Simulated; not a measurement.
# Random alloy of the diamond Si-Ge line, x = 0.5 (64 atoms) under strain: runs compared

How stiff is random alloy of the diamond Si-Ge line, x = 0.5 (64 atoms), and how do its levels respond to strain?

Computed with an electronic-structure code: Kohn-Sham DFT, PBE, PAW (set soft_2), plane waves.

## (1) The cell as built

The cell holds 64 atoms: 32 Si and 32 Ge. Its edges and angles: a = 11.229 Å, b = 11.229 Å, c = 11.229 Å, α = 90.0°, β = 90.0°, γ = 90.0°. It derives from Si (diamond Si-Ge) and Ge, repeated 2×2×2. Diamond Si-Ge: 64 atoms, 32 of 64 Si sites given to Ge at random, cell and internal coordinates interpolated linearly between the end members (Vegard's rule); not relaxed, displaced by a Gaussian of 0.02 Å. Lattice constants are starting values near those of PBE.

Limits known from the start: Only the Γ point is sampled.

## (2) The reference run

The reference is a single point at the end of the relaxation.

Every strained cell starts from the geometry of this run, and its atoms are relaxed with the cell held.

Its input, with most atom lines left out:

```yaml
crystal:
  lattice:
    - [11.22139, -0.00231, -0.00211]
    - [-0.00231, 11.21731, -0.00112]
    - [-0.00211, -0.00112, 11.2201]
  atoms:
    - { symbol: Si, position: [0.99952, 0.00106, 0.0007] }
    - { symbol: Si, position: [0.1271, 0.12308, 0.1227] }
    - { symbol: Ge, position: [0.00401, 0.24798, 0.25002] }
    - { symbol: Si, position: [0.12647, 0.37686, 0.37147] }
    - { symbol: Si, position: [0.24753, 0.00128, 0.24891] }
    - { symbol: Ge, position: [0.37582, 0.12224, 0.37394] }
    - { symbol: Si, position: [0.25252, 0.24754, 0.00216] }
    [... atom lines 8 to 64 left out ...]
kpoints:
  mp_grid: { grid: [1, 1, 1] }
hamiltonian:
  xc: pbe
scf:
  occupations: { method: fixed }
output:
  forces: true
  stress: true
  populations: true
  dos:
    method: { smearing: { sigma: 0.15 } }
    de: 0.1
    projected: { site_lists: { Ge: [Ge], Si: [Si] } }
  eigenvalues: true
  write_density: true
  write_potential: true
  volumetric_format: npy
```

| Quantity | Value |
| --- | --- |
| free energy per atom | -2465.2607 eV/atom |
| r.m.s. force component | 0.00074 eV/Å |
| pressure | 0.0009058 GPa |

Filled and empty levels are parted by 0.431 eV at Γ alone; the mesh holds the band edges only if they fold onto it, so the gap at this level can be narrower or closed, while semilocal functionals tend to narrow gaps against experiment.

## (3) The runs

Each row is one run, on 4 threads of Arm Neoverse V1, shared host. The free energy is the program's total, comparable only between runs with the same functional, potentials and atoms.

| run | atoms | outcome | ionic steps, all passes | free energy (eV) | time | host memory (GiB) |
| --- | --- | --- | --- | --- | --- | --- |
| Single point at the start | 64 | converged | - | -157775.752 | 13 s | 1.6 |
| Cell and atoms relaxed | 64 | converged | 5 | -157776.685 | 56 s | 1.6 |
| Single point at the relaxed geometry | 64 | converged | - | -157776.685 | 24 s | 1.6 |
| Volume -3 % | 64 | converged | 2 | -157776.366 | 30 s | 1.6 |
| Volume +3 % | 64 | converged | 2 | -157776.399 | 31 s | 1.7 |
| Volume -6 % | 64 | converged | 2 | -157775.329 | 31 s | 1.6 |
| Volume +6 % | 64 | converged | 2 | -157775.598 | 32 s | 1.8 |
| Volume -10 % | 64 | converged | 2 | -157772.622 | 32 s | 1.5 |
| Stretched by 1 % along x | 64 | converged | 2 | -157776.627 | 27 s | 1.7 |
| Compressed by 1 % along x | 64 | converged | 2 | -157776.627 | 27 s | 1.6 |
| Sheared by 2 % in xy | 64 | converged | 2 | -157776.563 | 29 s | 1.7 |

In some runs the program notes that the SCF threshold is loose for the stress.

## (4) Pressure against volume

Atoms are relaxed at each volume, in the scaled cell.

| volume change (%) | volume (Å³/atom) | energy change (meV/atom) | pressure (GPa) | largest move on relaxing (Å) | bonds | gap (eV) |
| --- | --- | --- | --- | --- | --- | --- |
| -10 | 19.861 | 63.49 | 10.13 | 0.01 | 128 | 0.367 |
| -6 | 20.743 | 21.19 | 5.42 | 0.00 | 128 | 0.441 |
| -3 | 21.405 | 5.00 | 2.49 | 0.00 | 128 | 0.461 |
| +0 | 22.067 | 0.00 | 0.00 | - | 128 | 0.431 |
| +3 | 22.729 | 4.48 | -2.11 | 0.00 | 128 | 0.369 |
| +6 | 23.391 | 17.00 | -3.90 | 0.00 | 128 | 0.296 |

## (5) Uniaxial strain and shear

Stress (GPa, compression positive) less that of the relaxed cell, atoms relaxed:

| strain | xx | yy | zz | xy | energy change (meV/atom) |
| --- | --- | --- | --- | --- | --- |
| stretched by 1 % along x | -1.319 | -0.462 | -0.461 | 0.000 | 0.91 |
| compressed by 1 % along x | 1.342 | 0.504 | 0.504 | 0.000 | 0.92 |
| sheared by 2 % in xy | 0.021 | 0.020 | 0.007 | -1.405 | 1.91 |

## (6) Findings

The bulk modulus, from the slope of pressure against ln V over the three points nearest the relaxed volume, is 76.7 GPa; a quadratic over all points gives a pressure derivative of about 4.7. The gap goes from 0.367 eV at the smallest volume to 0.296 eV at the largest, not monotonically (lowest 0.296, highest 0.461 eV), on the run's k-points. In the Cartesian axes of the cell, finite differences give C11 = 133, C12 = 48.3, C13 = 48.3 and C66 = 70.2 GPa (the shear of 2 % is the engineering strain, εxy = 0.01). The mean of C11, C12 and C13, which equals the bulk modulus in a cubic or isotropic solid, is 76.5 GPa: it agrees with the bulk modulus within 10 %.

**Limits.** Strains are finite and relaxations stop at the force tolerance of the input, which can leave moduli too stiff; they are those of a static cell at zero temperature. Volumes are changed with the cell's shape held, so in an anisotropic solid the modulus lies over the one under free hydrostatic load. The program notes that the SCF threshold of the relaxations is loose for the stress. The host structure and its lattice constant were typed by rule, without a check against the phase diagram.

The DFT runs together took 5.6 min of wall time.

[Logs are printed without paths, hosts, clocks, repeated set-up lines and the standing remarks that a program may print on its own settings, such as how far it seeks lower states.]

[Hosts, paths, dates, database ids (printed as entryN), source tags and the programs' standing remarks are cut or masked in the printed files.]
